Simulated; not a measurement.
# What other settings do to the phonons of WS2 monolayer (2H), part 2 of 2

Aim: a phonon run on WS2 monolayer (2H) at the usual settings, then tests of other inputs against it.

DFT PBEsol, scalar-relativistic, plane waves, PAW; PAW set soft_1.

So far, highest frequency on the path or at a solved wavevector (cm⁻¹): step 3 (phonons on a q mesh) 438.

### Step 5. Test: response accuracy low

The change under test: response accuracy low. The key sets when the response loops end. Against the base run the input also has a 2×2×1 q mesh and its own field response in place of the typed tensors.

This step: DFT PBEsol, scalar-relativistic, plane waves, PAW; PAW set soft_1.

The input, input.yaml:

```yaml
crystal:
  lattice:
    - [3.1458467139, 0.0, 0.0]
    - [-1.572923357, 2.7243831707, 0.0]
    - [0.0, 0.0, 30.0]
  atoms:
    - { symbol: W, position: [0.3333333333, 0.6666666667, 0.3333333333] }
    - { symbol: S, position: [0.6666666667, 0.3333333333, 0.3855621554] }
    - { symbol: S, position: [0.6666666667, 0.3333333333, 0.2811045113] }
  periodic: [true, true, false]
kpoints:
  mp_grid: { grid: [12, 12, 1] }
hamiltonian:
  xc: pbesol
  pseudopotentials: { kind: paw, paw: { folder: soft_1 }, xc_functional: pbe }
scf:
  occupations: { method: fixed }
output:
  eigenvalues: true
phonons:
  method: dfpt
  dielectric: true
  qmesh: [2, 2, 1]
  temperatures: { t_max: 1000, t_step: 50 }
  qpath:
    path:
      - [0.0, 0.0, 0.0]
      - [0.5, 0.0, 0.0]
      - [0.33333333, 0.33333333, 0.0]
      - [0.0, 0.0, 0.0]
    npoints: 10
  isolated: true
  response_accuracy: low
```

Started as:

```bash
> dft run input.yaml --threads 4 --pin off --max-ram 16384MiB --backend cpu --events-out ev --progress --plain --runs-dir out
```

Numbers of over 12 decimals in the logs are rounded to 6 here.

Log:

```text
[...]
Crystal: 3 atoms, lattice volume = 257.115 Å³
Basis set: ecut = 420 eV, 4961 PW (Γ), exchange–correlation on 48×48×432 points (8 copies of the dense FFT grid, shifted against one another)
Bands: 17, of which v1, the nominal top of the filled ones, is band 13 counted from 1 (12 counted from 0)
Symmetry: 12 space group operations
k-points: 43 of 144 (irreducible under 2 space group operations, time reversal used)
[...]
SCF iter   1: F=—  HF=-12030.505338 eV  |F-HF|=—  |Δ(HF+E_count)|=         —  Δρ=2.05e-2  dr2=1.27e0  ethr=3.10e-3  ⟨swp⟩=7.6  Hψ=5333  notcnv=0  defer=68
[...]
SCF iter  10: F=-12030.069990 eV  HF=-12030.069990 eV  |F-HF|=7.28e-12  |Δ(HF+E_count)|=  1.95e-10  Δρ=5.63e-8  dr2=6.53e-12  ethr=1.00e-12  ⟨swp⟩=23.3  Hψ=9682  notcnv=0
SCF 1 converged in 10 iterations: F = -12030.069990 eV  dr2 = 6.53e-12
[...]
Bands: 14, of which v1, the nominal top of the filled ones, is band 13 counted from 1 (12 counted from 0)
k-points: 56
[...]
Eigensolver: Dense (56 Hₖ)
SCF iter   1: F=—  HF=-12030.064971 eV  |F-HF|=—  |Δ(HF+E_count)|=         —  Δρ=7.49e-5  dr2=2.97e-6  ethr=1.00e-1
[...]
SCF iter   4: F=-12030.064973 eV  HF=-12030.064973 eV  |F-HF|=1.69e-10  |Δ(HF+E_count)|=   6.40e-7  Δρ=1.78e-6  dr2=4.25e-9  ethr=2.96e-9
SCF 1 converged in 4 iterations: F = -12030.064973 eV  dr2 = 4.25e-9
[...]
SCF converged after 10 iterations
Free energy (F): -12030.069990 eV
[...]
Internal energy: -12030.069990 eV  (E = F + TS)
E sigma→0 (E₀):  -12030.069990 eV
Fermi energy:    -5.738570 eV
[...]
--- Band table (eV; the first three rows and the last of 43) ---
  k-point 0: bands = [... 9 lower, -7.9207, -7.3086, -7.3086, -5.8639, -2.7482, -2.7482, -2.5709, -2.5709]
  k-point 1: bands = [... 9 lower, -8.3144, -7.4980, -7.1240, -5.9129, -2.8838, -2.8591, -2.6816, -2.5243]
  k-point 2: bands = [... 9 lower, -8.1450, -7.9376, -7.1265, -6.1594, -3.3429, -2.9193, -2.8542, -2.0140]
  k-point 42: bands = [... 9 lower, -9.3551, -9.1162, -7.6562, -6.3483, -3.2456, -2.3021, -2.2781, -0.4687]
[...]
ASR residual: 2.207e-4 → 0.000e0 eV/Å²; symmetrization residual: 9.963e-5 eV/Å²
  ASR residual per site (eV/Å²): 2.21e-4 1.11e-4 1.11e-4
  Γ frequencies (cm⁻¹): 0.00 0.00 0.00 295.32 295.32 355.58 355.58 416.22 437.89
  ε∞ (high-frequency dielectric tensor):
        3.583703     0.000000     0.000000
        0.000000     3.583703     0.000000
        0.000000     0.000000     1.170100
[...]
6.168136     0.000000     0.000000
        0.000000     6.168136     0.000000
        0.000000     0.000000     0.406085
[...]
Born effective charges Z* (e; rows j = field, columns β = displacement):
    site 0:
        -0.63807   -0.00000    0.00000
        -0.00000   -0.63807    0.00000
         0.00000    0.00000   -0.06030
    site 1:
         0.31904    0.00000   -0.00000
         0.00000    0.31904   -0.00000
        -0.00000   -0.00000    0.03015
    site 2:
         0.31904    0.00000    0.00000
         0.00000    0.31904    0.00000
         0.00000    0.00000    0.03015
  Z* charge neutrality: 6.613e-4 e pre-enforcement
[...]
optical modes at Γ without the LO–TO term, one row a degenerate level:
      ω (cm⁻¹)  modes    IR ((D/Å)²/amu)
        295.32      2             0.0000
        355.58      2             0.3952
        416.22      1             0.0000
        437.89      1             0.0018
--- Phonons (arbitrary-q DFPT): 2 irreducible q on the 2×2×1 mesh ---
[...]
interpolated dispersion: 31 rows × 9 modes
[...]
```

Elapsed: 91 s, on 4 threads of Arm Neoverse V1, shared host; peak memory 1.2 GiB; 5.7 min of CPU time.

Numbers from this step:

```yaml
sum_rule_residual_before_enforcement: 2.21e-4 eV/Å²
miss_of_the_charge_sum_rule: 6.61e-4 e
estimated_error_of_the_dielectric_tensor: 0.01133
estimated_error_of_the_born_charges: 0.01522 e
mean_frequency: 281.2 cm⁻¹
lowest_mode_on_the_q_mesh_acoustic_modes_at_gamma_apart: 130.1 cm⁻¹
edges_of_the_widest_gap_between_branches_on_path_and_mesh: 177.6, 295.3 cm⁻¹
```

Frequencies (cm⁻¹) solved at each irreducible wavevector; negative means imaginary. Frequencies by wavevector, by row:

```
q in reciprocal lattice units  star  mode 1  mode 2  mode 3  mode 4  mode 5  mode 6  mode 7  mode 8  mode 9
                        0 0 0     1       0       0       0   295.3   295.3   355.6   355.6   416.2   437.9
                     0 -0.5 0     3   130.1   141.7   177.6   320.6   342.4   347.1   366.4   368.7   404.8
```

Without the LO-TO term. Patterns of degenerate modes are one choice out of their space. The modes at Γ (shares of kinetic energy by element, %):

```
mode  frequency (cm⁻¹)  symmetry  W %  S %
   1               0.0  acoustic   74   26
   2               0.0  acoustic   74   26
   3               0.0  acoustic   74   26
   4             295.3       E''    0  100
   5             295.3       E''    0  100
   6             355.6        E'   26   74
   7             355.6        E'   26   74
   8             416.2       A1'    0  100
   9             437.9      A2''   26   74
```

With response accuracy low the modes at Γ move by less than 0.1 cm⁻¹.

### Step 6. Test: quadrupoles on

The change under test: quadrupoles on. Quadrupoles are the next order of the long-range response. Against the base run the input also has its own field response in place of the typed tensors and no q mesh.

This step: DFT PBEsol, scalar-relativistic, plane waves, PAW.

input.yaml: that of step 5 with these lines changed.

```diff
@@ -22,12 +22,2 @@
   dielectric: true
-  qmesh: [2, 2, 1]
-  temperatures: { t_max: 1000, t_step: 50 }
-  qpath:
-    path:
-      - [0.0, 0.0, 0.0]
-      - [0.5, 0.0, 0.0]
-      - [0.33333333, 0.33333333, 0.0]
-      - [0.0, 0.0, 0.0]
-    npoints: 10
-  isolated: true
-  response_accuracy: low
+  dynamical_quadrupoles: true
```

Log:

```text
Error: invalid value for `phonons.dynamical_quadrupoles`: its long waves leave the slab's plane, and no form in the plane is built; remove the key
```

Wall time 0.14 s (4 threads); peak memory 0.094 GiB.

The program refused the input before any cycle.

The program's message: “Error: invalid value for `phonons.dynamical_quadrupoles`: its long waves leave the slab's plane, and no form in the plane is built; remove the key”

### Step 7. What came out

| Property | Result |
| --- | --- |
| highest optical mode at the zone centre (no LO-TO term), base | 438 cm⁻¹ |
| lowest optical zone-centre mode, base | 295 cm⁻¹ |
| highest optical mode at the zone centre (no LO-TO term), response accuracy low | 438 cm⁻¹ |
| lowest optical zone-centre mode, response accuracy low | 295 cm⁻¹ |

With finite displacements in the unit cell alone the run was refused at the start: finite displacements without a supercell. With response accuracy low the modes at Γ move by less than 0.1 cm⁻¹. With quadrupoles on the run was refused at the start, since the program does not take that setting for this cell. In a sheet or slab the interpolated bending branch near Γ is rough, since the rotational sum rule isn't imposed. Dielectric tensors refer to the cell with its vacuum. The program warns that the interpolation holds no quadrupole term, so branches close to Γ can be off in this crystal. Spin-orbit coupling is left out, which can matter for the heavy elements here. The PAW files were made for PBE and serve the other functionals too. The starting cell was built on a prototype and not taken from a measurement. These are harmonic frequencies at zero temperature: anharmonic shifts, linewidths and thermal expansion are left out.

[Logs are printed without paths, hosts, clocks, repeated set-up lines and the standing remarks that a program may print on its own settings, such as how far it seeks lower states.]

[Hosts, paths, dates, database ids (printed as entryN), source tags and the programs' standing remarks are cut or masked in the printed files.]
